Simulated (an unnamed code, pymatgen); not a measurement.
# Powder indexing, worked

A single-phase powder gives the lines below with Mo Kα (mean) X-rays, λ = 0.71073 Å. Its formula is Be3Si2.

The pattern is calculated, not measured: kinematic powder X-ray diffraction, neutral independent atoms without anomalous dispersion, Lorentz-polarisation factor of an unpolarised beam without monochromator (pymatgen; no thermal factor). In this Laue class inequivalent planes fall at the same angle; a line is named by one strong member, which may differ between radiations. Listed are lines of intensity 1 or more between 1° and 50°, the first 20.

| 2θ (°) | I |
| --- | --- |
| 8.155 | 18.0 |
| 13.071 | 44.7 |
| 15.425 | 96.9 |
| 20.989 | 100.0 |
| 22.739 | 63.4 |
| 24.194 | 7.9 |
| 24.632 | 8.4 |
| 26.315 | 6.1 |
| 27.593 | 18.3 |
| 27.982 | 5.6 |
| 31.138 | 31.7 |
| 33.047 | 3.9 |
| 33.770 | 19.6 |
| 35.051 | 5.1 |
| 35.677 | 9.7 |
| 36.047 | 15.9 |
| 36.354 | 2.4 |
| 38.904 | 30.9 |
| 39.930 | 11.3 |
| 40.491 | 11.8 |

**Task.** Index the lines, give the cell and say what the absences tell of the space group.

A cell with hexagonal axes accounts for every line: 1/d² = 4(h² + hk + k²)/(3a²) + l²/c². Least squares over the listed lines gives 4/(3a²) = 0.102578 and 1/c² = 0.040032 Å⁻².

```
2θ (°)  1/d² obs  hkl  1/d² calc
 8.155   0.04004  001    0.04003
13.071   0.10258  100    0.10258
15.425   0.14262  101    0.14261
20.989   0.26270  012    0.26271
22.739   0.30774  110    0.30773
24.194   0.34777  111    0.34777
24.632   0.36028  003    0.36029
26.315   0.41030  200    0.41031
27.593   0.45033  021    0.45034
27.982   0.46286  013    0.46287
31.138   0.57044  202    0.57044
33.047   0.64053  004    0.64051
33.770   0.66803  113    0.66802
35.051   0.71806  210    0.71805
35.677   0.74309  104    0.74309
36.047   0.75807  211    0.75808
36.354   0.77060  203    0.77060
38.904   0.87818  122    0.87818
39.930   0.92320  300    0.92320
40.491   0.94823  114    0.94825
```

Cell: a = 3.6053 Å, c = 4.9980 Å; volume 56.3 Å³.

In the true structure no condition holds for general hkl: the lattice is primitive. The space group sets no further condition on zones or rows. Absences alone leave P3, P-3, P312, P321, P3m1, P31m, P-31m, P-3m1, P6, P-6, P6/m, P622, P6mm, P-6m2, P-62m and P6/mmm; intensities must choose among them.

In the model, 1 formula unit of Be3Si2 fills the cell, 11.3 Å³ a site, density 2.46 g/cm³.

The pattern was computed from this structure, Be₃Si₂, P-3m1 (no. 164):

| site | atom | x | y | z |
| --- | --- | --- | --- | --- |
| 2d | Si | 1/3 | 2/3 | 0.1431 |
| 1b | Be | 0 | 0 | 1/2 |
| 2d | Be | 1/3 | 2/3 | 0.6047 |

The structure is made up (other elements in a known structure type) and was relaxed with DFT (PBEsol) in that symmetry; it need not be stable.

Wall times of the underlying runs (Be3Si2), all on 4 threads of Arm Neoverse V1, shared host:

| program | run | level | atoms | k-mesh | cutoff | wall time |
| --- | --- | --- | --- | --- | --- | --- |
| pymatgen | X-ray powder pattern | – | – | – | – | 1.3 s |
| unnamed code | cell relaxation | PBEsol | 5 | 9×9×6 | 420 eV | 10 s |

[Logs are printed without paths, hosts, clocks, repeated set-up lines and the standing remarks that a program may print on its own settings, such as how far it seeks lower states.]

[A formula made up here can match a known compound.]
